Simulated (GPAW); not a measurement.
# Calculated records

## N K-edge XANES of rock-salt (TiN)₁₋ₓ(ZrN)ₓ at x = 0.5

The cell holds 16 atoms: 4 Zr, 8 N and 4 Ti. Its edges and angles: a = 6.235 Å, b = 6.235 Å, c = 6.235 Å, α = 60.0°, β = 60.0°, γ = 60.0°. 16-atom rock-salt cell, 4 of 8 Ti sites taken by Zr at random, lattice constants typed for the ends and interpolated (Vegard), atoms relaxed.

- method: X-ray absorption from dipole matrix elements to empty bands, plane-wave PAW LDA (and 2 further levels or steps)
- program: GPAW 26.7.0
- settings of one run: absorber element N, edge K, core hole XCH, cutoff 500 eV, 4×4×4 k-mesh, smearing width 0.1 eV, charge keyword -1 e, hole distance 6.235 Å, k mesh spectrum 6×6×6, empty bands 130, core width tabulated 0.1163 eV
- cost: 6 runs, 47 min in all on 4 MPI ranks of Arm Neoverse V1, shared host (the runs of this entry)
- notes: The holes are only 6.2 Å apart, so the shape is probably not converged with cell size; no larger cell was run here.
- absorber and edge: N K, atom 4 of the ground-state input (counted from 1)
- surroundings: 2 Ti at 2.16 to 2.20 Å, 2 Zr at 2.20 Å, 1 Ti at 2.21 Å and 1 Zr at 2.25 Å (distorted octahedral)
- highest intensity below 16 eV: 2.5 eV above the zero, height 2.21
- photon energy of the zero, with the added terms: 393.9 eV (raw 401.6 eV; LDA puts this hole about 4 eV below PBE, itself good to a few eV)

The N K edge of atom 4, with 2 Ti at 2.16 to 2.20 Å, 2 Zr at 2.20 Å, 1 Ti at 2.21 Å and 1 Zr at 2.25 Å (distorted octahedral), has its highest intensity of the first 16 eV at 2.5 eV above the zero, near 396 eV in photon energy (LDA puts this hole about 4 eV below PBE, itself good to a few eV), 2.2 times the mean level of the first 20 eV (Gaussian full width 0.9 eV up to 4 eV, rising linearly to 3.5 eV at 25 eV). At the N K edge of atom 4 polarisation matters most near 2.4 eV, where the curves differ by 3.0 on this scale.

[Hosts, paths, dates, database ids (printed as entryN), source tags and the programs' standing remarks are cut or masked in the printed files.]

[Lists of maxima count a maximum above −3 eV only where it reaches 4 % of the highest in the window and stands out from its surroundings by 2 % of it (1.5 % where it reaches 55 %); shoulders and weaker maxima are passed over, and of the rest the first, up to two pre-edge ones and the few strongest are named.]
